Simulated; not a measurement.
Some values are withheld and marked by numbers in brackets.

The 1T-SnS2 bilayer (AA) under a gate. The cell holds 6 atoms: 4 S and 2 Sn. Its edges and angles: a = 3.667 Å, b = 3.667 Å, c = 45.377 Å, α = 90.0°, β = 90.0°, γ = 120.0°. Regions: layer 1: 1T-SnS2, 3 atoms (2 S and 1 Sn); layer 2: 1T-SnS2, 3 atoms (2 S and 1 Sn). Vacuum lies along c. The calculation used plane-wave DFT, PBE-D3(BJ), built-in PAW (set soft_1); PAW set soft_1 (and 2 further levels or steps), with cutoff 420 eV, 48×48×1 k-mesh, Fermi-Dirac occupations, smearing width 0.02585 eV, 2 layers, stack 1T-SnS2 bilayer (AA), gates one, above, added electrons 0, PAW set soft 1, distance from the layer to a gate 5 Å in one of its runs. The gap with uncharged gates is 1.52 eV and the gate voltage at 10×10¹³ holes per cm² is [1]. The gate voltage at 10×10¹³ electrons per cm² is +8.08 V. The total capacitance near 8×10¹³ holes per cm² are 2.10 µF/cm². It took 12 runs, 22 min in all on 4 threads of Intel Xeon Platinum 8375C at 2.90GHz (Ice Lake), shared host (the runs of this entry). The program's warnings: xc potential rough in thin density. Spin-orbit coupling is left out, which matters for the bands of elements this heavy.

Q: Give the missing entries.

[1] gate voltage at 10×10¹³ holes per cm² (1T-SnS2 bilayer, AA): -8.34 V. Putting 10×10¹³ holes per cm² on the layer takes -8.34 V on the gate; how far the Fermi level moves against the bands is taken for single layers without spin and with an even electron count alone.

[Hosts, paths, dates, database ids (printed as entryN), source tags and the programs' standing remarks are cut or masked in the printed files.]

[Maps of the electrostatic potential energy from the program leave out the sawtooth potential of an applied field or a dipole correction, so their vacuum need not be flat; planar profiles and work functions include it.]
